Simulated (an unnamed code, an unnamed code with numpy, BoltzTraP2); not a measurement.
# NaMgI3 (invented, perovskite type): deformation potentials from strained cells, part 2 of 2

What does a small strain do to the gap and valleys of NaMgI3 (invented, perovskite type)? The cell was relaxed beforehand at this level; its volume lies 1.3 % under that of the starting entry.

unnamed code; DFT PBE, scalar-relativistic, plane waves, PAW.

So far. Step 6 (Strained cell: along z, +0.5 %): At this level the gap is 1.17 eV on the k-mesh of the self-consistent run, which can miss the band edges. Step 7 (Strained cell: along z, -0.5 %): The run ends at a pressure of 0.10 GPa.

## 8. Strained cell: shear along [111], +0.5 %

A shear along [111] gives the trigonal potential and C44.

The cell differs from the one that the last finished run ended in (c 5.786 → 5.816 Å, α 90.0 → 89.4°, β 90.0 → 89.4°, γ 90.0 → 89.4°).

input.yaml reads:

```yaml
crystal:
  lattice:
    - [5.8154901509, 0.0290774508, 0.0290774508]
    - [0.0290774508, 5.8154901509, 0.0290774508]
    - [0.0290774508, 0.0290774508, 5.8154901509]
  atoms:
    - { symbol: Na, position: [0.0, 0.0, 0.0] }
    - { symbol: Mg, position: [0.5, 0.5, 0.5] }
    - { symbol: I, position: [0.5, 0.5, 0.0] }
    - { symbol: I, position: [0.5, 0.0, 0.5] }
    - { symbol: I, position: [0.0, 0.5, 0.5] }
kpoints:
  mp_grid: { grid: [4, 4, 4] }
hamiltonian:
  xc: pbe
scf:
  occupations: { method: gaussian, width: 0.01 }
  n_extra_bands: 9
output:
  forces: true
  stress: true
  eigenvalues: true
  eigenstates: { kpoints: [[0.0, 0.0, 0.0], [0.5, 0.5, 0.5]] }
  write_potential: true
  volumetric_format: npy
```

Launch:

```bash
> dft run input.yaml --threads 4 --pin off --max-ram 9216MiB --backend cpu --events-out ev --progress --plain --runs-dir out
```

Numbers of over 12 decimals in the logs are rounded to 6 here.

The log of the run:

```text
[...]
Crystal: 5 atoms, lattice volume = 196.665 Å³
Basis set: ecut = 420 eV, 3857 PW (Γ), exchange–correlation on 80×80×80 points (8 copies of the dense FFT grid, shifted against one another)
Bands: 44, of which v1, the nominal top of the filled ones, is band 35 counted from 1 (34 counted from 0)
Symmetry: 12 space group operations
[...]
k-points: 13 of 64
[...]
k-point 0: bands = [... 31 lower, 2.7041, 2.9278, 2.9935, 2.9935, 4.6937, 5.9196, 8.8958, 8.8958, ... 5 higher]
  k-point 1: bands = [... 31 lower, 2.4723, 2.5597, 2.8442, 2.9210, 5.5384, 6.6531, 8.8663, 9.0708, ... 5 higher]
  k-point 2: bands = [... 31 lower, 2.1922, 2.4468, 2.8238, 2.9085, 6.8728, 7.2746, 8.0802, 9.2838, ... 5 higher]
  k-point 12: bands = [... 31 lower, 2.4902, 3.5011, 3.5098, 3.5098, 6.1248, 7.9202, 7.9202, 7.9790, ... 5 higher]
[key lines of the parts left out:]
SCF converged after 7 iterations
Free energy (F): -25953.663266 eV
Fermi energy:    4.101769 eV
P = ⅓ Tr σ = 0.0066 GPa (0.066 kbar)
```

Wall time 2.1 s (4 threads of Arm Neoverse V2, shared host); peak memory 0.53 GiB; 7.5 s of CPU time.

From the run's Fermi level; bands 1 to 35 are filled. Levels at the listed points:

```
 k1   k2   k3  band 33 (eV)  band 34 (eV)  band 35 (eV)  band 36 (eV)  band 37 (eV)  band 38 (eV)
  0    0    0        -1.174        -1.108        -1.108        0.5919         1.818         4.794
0.5  0.5  0.5       -0.6006        -0.592        -0.592         2.023         3.818         3.818
```

The run ends at a pressure of 0.01 GPa.

## 9. Strained cell: shear along [111], -0.5 %

The opposite sign, so that central differences cancel the even orders.

The cell differs from the one that the last finished run ended in (α 89.4 → 90.6°, β 89.4 → 90.6°, γ 89.4 → 90.6°).

Edit input.yaml of step 8 so:

```diff
@@ -2,5 +2,5 @@
   lattice:
-    - [5.8154901509, 0.0290774508, 0.0290774508]
-    - [0.0290774508, 5.8154901509, 0.0290774508]
-    - [0.0290774508, 0.0290774508, 5.8154901509]
+    - [5.8154901509, -0.0290774508, -0.0290774508]
+    - [-0.0290774508, 5.8154901509, -0.0290774508]
+    - [-0.0290774508, -0.0290774508, 5.8154901509]
   atoms:
```

The log of the run:

```text
[...]
Crystal: 5 atoms, lattice volume = 196.665 Å³
Basis set: ecut = 420 eV, 3863 PW (Γ), exchange–correlation on 80×80×80 points (8 copies of the dense FFT grid, shifted against one another)
Bands: 44, of which v1, the nominal top of the filled ones, is band 35 counted from 1 (34 counted from 0)
Symmetry: 12 space group operations
[...]
k-points: 13 of 64
[...]
k-point 0: bands = [... 31 lower, 2.6799, 2.9544, 2.9544, 3.0086, 4.6936, 5.9196, 8.8977, 8.8977, ... 5 higher]
  k-point 1: bands = [... 31 lower, 2.4707, 2.5593, 2.8452, 2.9203, 5.5384, 6.6531, 8.8667, 9.0703, ... 5 higher]
  k-point 2: bands = [... 31 lower, 2.1922, 2.4468, 2.8241, 2.9083, 6.8727, 7.2746, 8.0802, 9.2842, ... 5 higher]
  k-point 12: bands = [... 31 lower, 2.4902, 3.5047, 3.5047, 3.5115, 6.1248, 7.9003, 7.9595, 7.9595, ... 5 higher]
[key lines of the parts left out:]
SCF converged after 7 iterations
Free energy (F): -25953.663275 eV
Fermi energy:    4.102555 eV
P = ⅓ Tr σ = 0.0065 GPa (0.065 kbar)
```

Run time: 2.1 s. Hardware: 4 threads; peak memory 0.53 GiB; 7.5 s of CPU time.

From the run's Fermi level; bands 1 to 35 are filled. Levels at the listed points:

```csv
k1,k2,k3,band 33 (eV),band 34 (eV),band 35 (eV),band 36 (eV),band 37 (eV),band 38 (eV)
0,0,0,-1.148,-1.148,-1.094,0.5911,1.817,4.795
0.5,0.5,0.5,-0.5979,-0.5979,-0.5911,2.022,3.798,3.857
```

The run ends at a pressure of 0.01 GPa.

## 10. Deformation potentials

Levels of different cells share no zero. Differences between bands need none; single edges are taken against the potential at the nuclei and a deep semicore band.

This step: DFT PBE, scalar-relativistic, plane waves, PAW (unnamed code with numpy post-processing).

This step gave:

| Quantity | Value |
| --- | --- |
| bulk modulus | 19.2 GPa |
| conduction volume potential | 0.578 eV, from the deepest semicore band |
| valence volume potential | 1.747 eV, from the deepest semicore band |
| C11 | 33.1 GPa |
| C12 | 12.3 GPa |
| C44 | 8.5 GPa |
| effective acoustic potentials | 0.58 eV, electrons, as the scattering model takes them: the volume part, with a shear part where a uniaxial potential or b and d were obtained; below cubic symmetry the r.m.s. over the strain directions that were run, each counted once |
| volume deformation potential of the gap | -1.169 eV, dE_gap/dlnV |
| pressure coefficient of the gap | 60.8 meV/GPa |

Central differences at +-0.005; hydro per unit volume strain; trig: xy = yz = xz; mean over a degenerate set; potential at the nuclei: smooth potential under a Gaussian of 0.2 Å, mean over atoms; neither reference gives absolute potentials. Deformation, by row:

```csv
strain,band,point,kx (Å⁻¹),ky (Å⁻¹),kz (Å⁻¹),"dE/d(strain), from the electrostatic potential at the nuclei (eV)",the same from the deepest semicore band (eV),lowest branch less the mean (eV),highest branch less the mean (eV)
hydro,conduction,Γ,0,0,0,-1.695,0.578,-,-
hydro,valence,R,-0.54,-0.54,-0.54,-0.526,1.747,0,0
zz,conduction,Γ,0,0,0,-1.706,0.555,-,-
zz,valence,R,-0.54,-0.54,-0.54,-0.531,1.73,-0.951,1.902
trig,conduction,Γ,0,0,0,0.001,-0.018,-,-
trig,valence,R,-0.54,-0.54,-0.54,-0.003,-0.023,-1.032,0.516
```

One per cent more volume, by uniform scaling, moves the gap of 1.19 eV by -12 meV.

## 11. Outcome

* bulk modulus: 19.2 GPa
* conduction volume potential: 0.578 eV, from the deepest semicore band
* valence volume potential: 1.747 eV, from the deepest semicore band
* C11: 33.1 GPa
* C12: 12.3 GPa
* C44: 8.5 GPa
* effective acoustic potentials: 0.58 eV, electrons, as the scattering model takes them: the volume part, with a shear part where a uniaxial potential or b and d were obtained; below cubic symmetry the r.m.s. over the strain directions that were run, each counted once
* volume deformation potential of the gap: -1.169 eV, dE_gap/dlnV
* pressure coefficient of the gap: 60.8 meV/GPa

In words: The gap changes by -1.17 eV per unit of uniform volume strain, and by 61 meV per GPa of hydrostatic pressure. Uniform shrinking of the cell opens the gap. Differences between bands need no reference. Shifts of a single edge depend on the reference, and neither one used here is absolute. Spin–orbit coupling is left out, which can shift and split bands of the heavier elements. The structure was built on a prototype and is not known to exist; its stability against other structures was not tested. A zone-centre mode is imaginary: this structure is unstable and would distort.

[Launcher and loader lines and one remark on files are left out of these logs.]

[Logs are printed without paths, hosts, clocks, repeated set-up lines and the standing remarks that a program may print on its own settings, such as how far it seeks lower states.]

[Hosts, paths, dates, database ids (printed as entryN), source tags and the programs' standing remarks are cut or masked in the printed files.]
